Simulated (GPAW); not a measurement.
# Ballistic transport through a Na chain with one Ti atom in line, cheap and dear, part 2 of 2

How well does a Na chain with one Ti atom in line conduct at low bias, and how far do basis and functional move the answer?

GPAW 26.7.0; GPAW LCAO, PAW setups; Landauer transmission from Green's functions with principal layers (ASE), zero bias.

So far, transmission at the Fermi level (one spin): step 2 (double-zeta polarised basis, PBE, GPAW) 0.933; step 3 (basis szp(dzp), PBE, GPAW) 0.959; step 4 (basis sz(dzp), PBE, GPAW) 0.961; step 5 (LDA) 0.879.

### 9. Mixing 0.25

Mixing changes the road to self-consistency, not its end. The mixing history changes the road to self-consistency, not its end.

Input file run.py:

```python
import json
import numpy as np
from ase import Atoms
from ase.transport.calculators import TransportCalculator
from gpaw import GPAW, FermiDirac
from gpaw.lcao.tools import get_lcao_hamiltonian
from scipy.linalg import eigh

# The junction with lead layers at both ends, along the third cell vector
device = Atoms(
    ['Na', 'Na', 'Na', 'Na', 'Na', 'Na', 'Ti', 'Na', 'Na', 'Na', 'Na', 'Na', 'Na'],
    positions=[
        [4.50000, 4.50000, 1.65000],
        [4.50000, 4.50000, 4.95000],
        [4.50000, 4.50000, 8.25000],
        [4.50000, 4.50000, 11.55000],
        [4.50000, 4.50000, 14.85000],
        [4.50000, 4.50000, 18.15000],
        [4.50000, 4.50000, 20.89510],
        [4.50000, 4.50000, 23.64020],
        [4.50000, 4.50000, 26.94020],
        [4.50000, 4.50000, 30.24020],
        [4.50000, 4.50000, 33.54020],
        [4.50000, 4.50000, 36.84020],
        [4.50000, 4.50000, 40.14020]],
    cell=[[9.0, 0.0, 0.0], [0.0, 9.0, 0.0], [0.0, 0.0, 41.7902]],
    pbc=True)

# One principal layer of the lead: the first 4 atoms of the device
lead = Atoms(
    ['Na', 'Na', 'Na', 'Na'],
    positions=[
        [4.50000, 4.50000, 1.65000],
        [4.50000, 4.50000, 4.95000],
        [4.50000, 4.50000, 8.25000],
        [4.50000, 4.50000, 11.55000]],
    cell=[[9.0, 0.0, 0.0], [0.0, 9.0, 0.0], [0.0, 0.0, 13.2]],
    pbc=True)

settings = dict(mode='lcao', basis='dzp', xc='PBE', h=0.2,
                occupations=FermiDirac(0.1), maxiter=250,
                mixer=dict(beta=0.25, nmaxold=12, weight=100.0),
                convergence=dict(density=0.0001))
energies = np.arange(-3, 3 + 1e-9, 0.075)
eta = 0.0001
n1, n2 = 1, 1
# k and -k transmit alike, so half of the mesh across the current serves
mesh = [(i, j) for i in range(n1) for j in range(n2) if (i, j) <= (-i % n1, -j % n2)]
weights = np.array([1 if (i, j) == (-i % n1, -j % n2) else 2 for i, j in mesh]) / (n1 * n2)

# [... helper functions left out ...]
fermi_lead = ground_state(lead, (1, 1, 9), 'lead.txt')
fermi_device = ground_state(device, (1, 1, 2), 'device.txt')
# [... loop over the mesh left out, but for ...]
        # Shift the lead onto the potential of the device's first layer
        shift = ((H[:, 0, 0] - H0[:, 0, 0]) / S0[0, 0]).real.mean()
# [...]
kT = 8.617333e-5 * 200
bias = [0.1, 0.2, 0.5, 1.0, 1.5, 2.0]
# [... integrals and printing left out ...]
```

On the command line:

```
> OMP_NUM_THREADS=1 OPENBLAS_NUM_THREADS=1 python run.py
```

Run time: 98 s. Hardware: 1 thread of Arm Neoverse V2, shared host; peak memory 1.6 GiB.

This step gave:

```
conductance                                    : 0.9247 G₀
thermopower                                    : 2.712 μV/K
largest coupling past the next principal layer : 4.16e-12 eV
largest misfit of the first principal layer    : 0.01254 eV
shift that aligns the lead                     : -8.39e-4 eV
transmission at the Fermi level (one spin)     : 0.9326
```

One spin. Transmission, zone mean against energy, zero at the Fermi level:

energy (eV), transmission, zone mean and a bar:
```
    -3.00       0.00 
    -2.85       0.00 
    -2.70       0.00 
    -2.55       0.00 
    -2.33       0.00 
    -2.17       0.00 
    -2.02       0.00 
    -1.88       0.00 
    -1.73       0.00 
    -1.57       0.00 
    -1.35       0.00 
    -1.20       0.00 
    -1.05       0.00 
    -0.90       0.00 
    -0.75       0.46 #########
    -0.60       0.70 ##############
    -0.38       0.87 #################
    -0.23       0.92 ##################
    -0.07       0.94 ###################
     0.00       0.93 ##################
     0.07       0.88 ##################
     0.23       0.74 ###############
     0.38       0.97 ###################
     0.60       0.98 ###################
     0.75       0.98 ###################
     0.90       0.98 ###################
     1.05       0.97 ###################
     1.20       0.97 ###################
     1.35       0.97 ###################
     1.57       0.98 ###################
     1.73       0.99 ####################
     1.88       1.22 ########################
     2.02       1.45 #############################
     2.10       1.51 ##############################
     2.17       0.61 ############
     2.33       0.73 ###############
     2.55       0.89 ##################
     2.70       0.98 ###################
     2.85       1.07 #####################
     3.00       1.16 #######################
```

Not self-consistent under bias; the bias window is split evenly. The current through one cell, from the zero-bias transmission by bias:

| bias (V) | current through one cell, from the zero-bias transmission (μA) |
| --- | --- |
| 0.100 | 7.12 |
| 0.200 | 13.9 |
| 0.500 | 32.1 |
| 1.000 | 67.1 |
| 1.500 | 98.7 |
| 2.000 | 120 |

The transmission of the three most open eigenchannels by energy, zero at the Fermi level:

| energy (eV) | channel 1 | channel 2 | channel 3 |
| --- | --- | --- | --- |
| -3.00 | 1.8e-10 | 3.7e-12 | 0 |
| -2.85 | 1.8e-10 | 3.8e-12 | 0 |
| -2.70 | 1.8e-10 | 3.8e-12 | 0 |
| -2.55 | 1.7e-10 | 3.8e-12 | 0 |
| -2.33 | 1.7e-10 | 4.0e-12 | 0 |
| -2.17 | 1.6e-10 | 4.2e-12 | 0 |
| -2.02 | 1.5e-10 | 4.9e-12 | 0 |
| -1.88 | 2.3e-7 | 0 | 0 |
| -1.73 | 2.2e-10 | 2.7e-12 | 0 |
| -1.57 | 2.1e-10 | 3.1e-12 | 0 |
| -1.35 | 2.0e-10 | 3.3e-12 | 0 |
| -1.20 | 2.1e-10 | 3.1e-12 | 0 |
| -1.05 | 2.1e-10 | 2.0e-12 | 0 |
| -0.90 | 1.1e-10 | 0 | 0 |
| -0.75 | 0.460 | 0 | 0 |
| -0.60 | 0.702 | 9.3e-11 | 3.8e-12 |
| -0.38 | 0.869 | 1.3e-10 | 5.0e-12 |
| -0.23 | 0.921 | 1.3e-10 | 5.8e-12 |
| -0.07 | 0.940 | 1.3e-10 | 7.5e-12 |
| 0.00 | 0.933 | 1.2e-10 | 9.7e-12 |
| 0.07 | 0.885 | 1.2e-10 | 1.6e-11 |
| 0.23 | 0.735 | 1.5e-10 | 5.6e-12 |
| 0.38 | 0.973 | 1.2e-10 | 0 |
| 0.60 | 0.981 | 1.1e-10 | 2.0e-12 |
| 0.75 | 0.979 | 1.1e-10 | 2.5e-12 |
| 0.90 | 0.976 | 1.0e-10 | 2.9e-12 |
| 1.05 | 0.974 | 9.6e-11 | 3.2e-12 |
| 1.20 | 0.974 | 9.0e-11 | 3.5e-12 |
| 1.35 | 0.975 | 8.3e-11 | 3.8e-12 |
| 1.57 | 0.981 | 7.1e-11 | 4.3e-12 |
| 1.73 | 0.987 | 6.3e-11 | 2.9e-11 |
| 1.88 | 0.995 | 0.115 | 0.115 |
| 2.02 | 0.997 | 0.229 | 0.229 |
| 2.17 | 0.305 | 0.305 | 1.8e-4 |
| 2.33 | 0.367 | 0.367 | 2.6e-9 |
| 2.55 | 0.447 | 0.447 | 1.1e-10 |
| 2.70 | 0.492 | 0.492 | 7.3e-11 |
| 2.85 | 0.536 | 0.536 | 2.1e-10 |
| 3.00 | 0.582 | 0.582 | 3.2e-9 |

The conductance equals that of the dzp run to 0.2 %.

### 10. Results

```yaml
conductance: 0.925 G₀
transmission_at_the_fermi_level_mean_of_the_spins: 0.933
thermopower: 2.72 μV/K
```

In the dzp basis the junction conducts 0.925 G₀ at 200 K, with T = 0.933 a spin at the Fermi level; the sz basis reaches that conductance within 10 %. At the Fermi level one eigenchannel carries the current (0.93). Measured against the first run (dzp), the nearest curve is that of dzp-LDA (r.m.s. 0.11) and the farthest that of sz (0.17). Over the compared runs wall time goes from 54 s (sz) to 98 s (dzp), on a shared host. The geometry was built from estimated bond lengths and not relaxed, so the numbers describe this model structure. The run had no spin polarisation, so a magnetic state, which chains and small molecules with open shells often have, wasn't tested. An evenly spaced straight chain is an idealisation: free chains tend to dimerise, zigzag or, where a band edge lies near the Fermi level, turn magnetic. The currents use the zero-bias T(E) throughout, which holds only while the bias is small against the distance to the nearest feature. The energy step is wider than the thermal energy, so the conductance and thermopower rest on interpolation of T(E).

[Logs are printed without paths, hosts, clocks, repeated set-up lines and the standing remarks that a program may print on its own settings, such as how far it seeks lower states.]

[Hosts, paths, dates, database ids (printed as entryN), source tags and the programs' standing remarks are cut or masked in the printed files.]
